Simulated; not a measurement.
# Scatterers in a linear Au chain, part 2 of 6

Which defect blocks the current most, and in which spin?

DFT PBEsol, plane waves, PAW; relaxation of a chain's period (the session's first sound run).

So far. Step 2 (The relaxed wire): The cell's length comes to 2.530 Å with no moment. Step 3 (The perfect wire): At the computed energy nearest the Fermi level there are 1 channel a spin, and the thermal average gives 1.85 G₀.

## Step 4: Relaxing the junction, 13 atoms, spin collinear, start atoms

This step: DFT PBEsol, plane waves, PAW; relaxation of a junction in a chain, ends held.

System of this step: linear Au chain, one Au replaced by Fe. The cell holds 13 atoms: 12 Au and 1 Fe. Its edges and angles: a = 7.500 Å, b = 7.500 Å, c = 32.813 Å, α = 90.0°, β = 90.0°, γ = 90.0°. Regions: held atoms, 7 atoms (7 Au); free atoms, 6 atoms (5 Au and 1 Fe). Vacuum lies along a and b. The structure's axis is c.

6 atoms at the defect are free to relax, while 7 stay where the perfect chain has them, so that the ends still repeat as a lead.

Contents of input.yaml:

```yaml
crystal:
  lattice:
    - [7.5, 0.0, 0.0]
    - [0.0, 7.5, 0.0]
    - [0.0, 0.0, 32.8128]
  atoms:
    - { symbol: Au, position: [0.5, 0.5, 0.0] }
    - { symbol: Au, position: [0.5, 0.5, 0.077091867] }
    - { symbol: Au, position: [0.5, 0.5, 0.154183733] }
    - { symbol: Au, position: [0.5, 0.5, 0.2312756] }
    - { symbol: Au, position: [0.5, 0.5, 0.308367466] }
    - { symbol: Au, position: [0.5, 0.5, 0.385459333] }
    - { symbol: Fe, position: [0.5, 0.5, 0.461454067], spin: 3.0 }
    - { symbol: Au, position: [0.5, 0.5, 0.5374488] }
    - { symbol: Au, position: [0.5, 0.5, 0.614540667] }
    - { symbol: Au, position: [0.5, 0.5, 0.691632534] }
    - { symbol: Au, position: [0.5, 0.5, 0.7687244] }
    - { symbol: Au, position: [0.5, 0.5, 0.845816267] }
    - { symbol: Au, position: [0.5, 0.5, 0.922908133] }
magnetization:
  spin_polarized: true
kpoints:
  mp_grid: { grid: [1, 1, 2] }
scf:
  occupations: { method: fermi_dirac, width: 0.05 }
hamiltonian:
  xc: pbesol
relax:
  constraints: [{ sites: [0, 1, 2, 3, 10, 11, 12] }]
  f_tol: 0.03
  max_steps: 40
```

On the command line:

```console
dft run input.yaml --threads 4 --pin off --max-ram 8192MiB --backend cpu --events-out ev --progress --plain --runs-dir out
```

Numbers of over 12 decimals in the logs are rounded to 6 here.

What it wrote:

```text
Warning: crystal.symmetry: narrowed to the stabiliser of the relax constraints — unitary ops 16 → 8; lowered at sites 3, 9 (the operations that carried what is held of a site onto what its image site leaves free; the constrained walk keeps no symmetry that its constraints do not admit)
[...]
Crystal: 13 atoms, lattice volume = 1845.720 Å³
Basis set: ecut = 420 eV, 36125 PW (Γ), exchange–correlation on 108×108×450 points (8 copies of the dense FFT grid, shifted against one another)
Bands: 149, of which v1, the nominal top of the filled ones, is band 122 counted from 1 (121 counted from 0)
Symmetry: 8 space group operations
k-points: 2
[...]
Starting moments: Σ|m| = 3 μB on 1 of 13 sites
[...]
SCF iter   1: F=—  HF=-160509.431110 eV  |F-HF|=—  |Δ(HF+E_count)|=         —  Δρ=1.35e-2 (↑1.32e-2 ↓1.35e-2)  dr2=9.16e0  dr2_m=1.07e0  M=4.330 μB ∫|m|=4.642 μB  β_m=0.30  ethr=3.10e-3  ⟨swp⟩=7.2  Hψ=2344  notcnv=0  defer=11
[...]
SCF iter  15: F=-160508.319622 eV  HF=-160508.319630 eV  |F-HF|=8.01e-6  |Δ(HF+E_count)|=   1.39e-7  Δρ=1.47e-5 (↑4.25e-6 ↓1.47e-5)  dr2=8.97e-6  dr2_m=7.91e-7  M=4.124 μB ∫|m|=4.502 μB  ethr=7.63e-9  ⟨swp⟩=2.5  Hψ=1478  notcnv=0
SCF 1 converged in 15 iterations: F = -160508.319622 eV  dr2 = 8.97e-6
[...]
relax step   1: F+E_penalty+E_count = -160508.31962160 eV  Δ(F+E_penalty+E_count) = +0.000e0 eV  max|allowed force component| = 1.298e0 eV/Å  Δτ_max = 0.0000 Å  (15 SCF iters, dr2 threshold 2.25e-5 eV, accepted)
[...]
Starting moments: Σ|m| = 3 μB on 1 of 13 sites; this step starts from the density that it was given
[...]
SCF iter  11: F=-160508.489532 eV  HF=-160508.489566 eV  |F-HF|=3.39e-5  |Δ(HF+E_count)|=   5.97e-6  Δρ=4.18e-5 (↑1.18e-5 ↓4.18e-5)  dr2=5.83e-5  dr2_m=9.48e-6  M=4.180 μB ∫|m|=4.547 μB  ethr=3.29e-8  ⟨swp⟩=2.0  Hψ=1950  notcnv=0
SCF 2 converged in 11 iterations: F = -160508.489532 eV  dr2 = 5.83e-5
relax step   2: F+E_penalty+E_count = -160508.48953171 eV  Δ(F+E_penalty+E_count) = -1.699e-1 eV  max|allowed force component| = 2.506e-1 eV/Å  Δτ_max = 0.1784 Å  (11 SCF iters, dr2 threshold 1.00e-4 eV, accepted)
SCF iter   1: F=—  HF=-160508.497704 eV  |F-HF|=—  |Δ(HF+E_count)|=         —  Δρ=4.33e-4 (↑2.33e-4 ↓4.33e-4)  dr2=6.29e-3  dr2_m=3.86e-4  M=4.161 μB ∫|m|=4.527 μB  β_m=0.65  ethr=2.08e-5  ⟨swp⟩=4.5  Hψ=1310  notcnv=0  defer=70
[...]
SCF iter  15: F=-160508.495164 eV  HF=-160508.495165 eV  |F-HF|=1.84e-6  |Δ(HF+E_count)|=   4.36e-8  Δρ=7.40e-6 (↑1.43e-6 ↓7.40e-6)  dr2=1.95e-6  dr2_m=2.58e-7  M=4.173 μB ∫|m|=4.537 μB  ethr=1.61e-10  ⟨swp⟩=1.0  Hψ=1439  notcnv=0
SCF 3 converged in 15 iterations: F = -160508.495164 eV  dr2 = 1.95e-6
relax step   3: F+E_penalty+E_count = -160508.49516356 eV  Δ(F+E_penalty+E_count) = -5.632e-3 eV  max|allowed force component| = 3.129e-2 eV/Å  Δτ_max = 0.0223 Å  (15 SCF iters, dr2 threshold 3.92e-6 eV, accepted)
SCF iter   1: F=—  HF=-160508.496975 eV  |F-HF|=—  |Δ(HF+E_count)|=         —  Δρ=3.53e-5 (↑2.95e-5 ↓3.53e-5)  dr2=5.15e-5  dr2_m=4.75e-6  M=4.173 μB ∫|m|=4.537 μB  β_m=0.65  ethr=3.10e-7  ⟨swp⟩=3.0  Hψ=1081  notcnv=0  defer=69
[...]
SCF iter  13: F=-160508.495243 eV  HF=-160508.495243 eV  |F-HF|=9.39e-8  |Δ(HF+E_count)|=  2.91e-11  Δρ=1.56e-6 (↑1.23e-7 ↓1.56e-6)  dr2=9.98e-8  dr2_m=1.05e-8  M=4.173 μB ∫|m|=4.537 μB  ethr=1.15e-12  ⟨swp⟩=1.0  Hψ=1234  notcnv=0
SCF 4 converged in 13 iterations: F = -160508.495243 eV  dr2 = 9.98e-8
relax step   4: F+E_penalty+E_count = -160508.49524292 eV  Δ(F+E_penalty+E_count) = -7.937e-5 eV  max|allowed force component| = 5.324e-3 eV/Å  Δτ_max = 0.0030 Å  (13 SCF iters, accepted)
SCF converged after 13 iterations
Magnetization: 4.1733 μB (124.0866 up, 119.9134 down)
Absolute magnetization: 4.5375 μB (∫|ρ↑−ρ↓|, with the PAW one-centre terms)
[...]
Per-site moments (μB) at R_I (Å): [(-0.020815, 1.043460), (-0.019450, 1.043460), (-0.00982749, 1.043460), (0.00476437, 1.043460), (0.048720, 1.061587), (0.178807, 0.974821), (3.395140, 0.974710), (0.179434, 0.974710), (0.049789, 1.060809), (0.00637673, 1.060809), (-0.00880065, 1.043460), (-0.018714, 1.043460), (-0.020541, 1.043460)]
Free energy (F): -160508.495243 eV
[...]
Internal energy: -160508.341060 eV  (E = F + TS)
E sigma→0 (E₀):  -160508.418152 eV
Entropy (-TS):   -0.154183 eV (-11.860 meV/atom)
Fermi energy:    -3.256034 eV
[...]
--- Forces (eV/Å), atoms counted from 1 ---
  atom   1  Au     0.00000000     0.00000000    -0.00724729
  atom   2  Au    -0.00000000     0.00000000    -0.03298035
  atom   3  Au     0.00000000     0.00000000    -0.06738063
  atom   4  Au    -0.00000000     0.00000000     0.39323808
  atom   5  Au     0.00000000     0.00000000    -0.00484928
  atom   6  Au     0.00000000     0.00000000     0.00351620
  atom   7  Fe    -0.00000000     0.00000000    -0.00009289
  atom   8  Au     0.00000000     0.00000000    -0.00360247
  atom   9  Au    -0.00000000     0.00000000     0.00532367
  atom  10  Au    -0.00000000     0.00000000    -0.00502517
  atom  11  Au    -0.00000000     0.00000000    -0.31466690
  atom  12  Au     0.00000000     0.00000000     0.01958989
  atom  13  Au     0.00000000     0.00000000     0.01419627
  max |Σ_I F_I| component: 1.91e-5 eV/Å
--- Relaxed structure (4 steps of the walk, 4 accepted, 0 SCFs on fresh bases) ---
  F+E_penalty+E_count = -160508.49524292 eV   max|allowed force component| = 5.324e-3 eV/Å
  atoms:
    - { symbol: Au, position: [0.5, 0.5, 1.9230770555049676e-10] }
    - { symbol: Au, position: [0.5, 0.5, 0.077092] }
    - { symbol: Au, position: [0.5, 0.5, 0.154184] }
    - { symbol: Au, position: [0.5, 0.5, 0.231276] }
    - { symbol: Au, position: [0.5, 0.5, 0.309707] }
    - { symbol: Au, position: [0.5, 0.5, 0.388697] }
    - { symbol: Fe, position: [0.5, 0.5, 0.460717] }
    - { symbol: Au, position: [0.5, 0.5, 0.532730] }
    - { symbol: Au, position: [0.5, 0.5, 0.611705] }
    - { symbol: Au, position: [0.5, 0.5, 0.690079] }
    - { symbol: Au, position: [0.5, 0.5, 0.768724] }
    - { symbol: Au, position: [0.5, 0.5, 0.845816] }
    - { symbol: Au, position: [0.5, 0.5, 0.922908] }
```

Elapsed: 85 s, on 4 threads of Arm Neoverse V2, shared host; peak memory 4 GiB.

Step by step:

| step | energy less that of the first step (eV) | largest force component (eV/Å) |
| --- | --- | --- |
| 1 | 0.0000 | 1.2979 |
| 2 | -0.1699 | 0.2506 |
| 3 | -0.1755 | 0.0313 |
| 4 | -0.1756 | 0.0053 |

The atoms that moved most (Å):

| atom | dx | dy | dz | length |
| --- | --- | --- | --- | --- |
| Au8 | 0.000 | 0.000 | -0.155 | 0.155 |
| Au6 | 0.000 | 0.000 | 0.106 | 0.106 |
| Au9 | 0.000 | 0.000 | -0.093 | 0.093 |
| Au10 | 0.000 | 0.000 | -0.051 | 0.051 |
| Au5 | 0.000 | 0.000 | 0.044 | 0.044 |
| Fe7 | 0.000 | 0.000 | -0.024 | 0.024 |

Numbers from this step:

* energy at zero smearing: -160508.4182 eV
* total moment: 4.173 μB
* absolute moment: 4.537 μB

Site moment by atom:

| atom | site moment (μB) |
| --- | --- |
| Au1 | -0.02 |
| Au2 | -0.02 |
| Au3 | -0.01 |
| Au4 | 0.00 |
| Au5 | 0.05 |
| Au6 | 0.18 |
| Fe7 | 3.40 |
| Au8 | 0.18 |
| Au9 | 0.05 |
| Au10 | 0.01 |
| Au11 | -0.01 |
| Au12 | -0.02 |
| Au13 | -0.02 |

The largest force component on a free atom ends at 0.005 eV/Å, under the limit of 0.03. Fe ends nearest to Au at 2.36 Å and Au at 2.36 Å; its sphere holds +3.40 μB.

(Part 2 of 6 ends here.)

[Logs are printed without paths, hosts, clocks, repeated set-up lines and the standing remarks that a program may print on its own settings, such as how far it seeks lower states.]

[Hosts, paths, dates, database ids (printed as entryN), source tags and the programs' standing remarks are cut or masked in the printed files.]
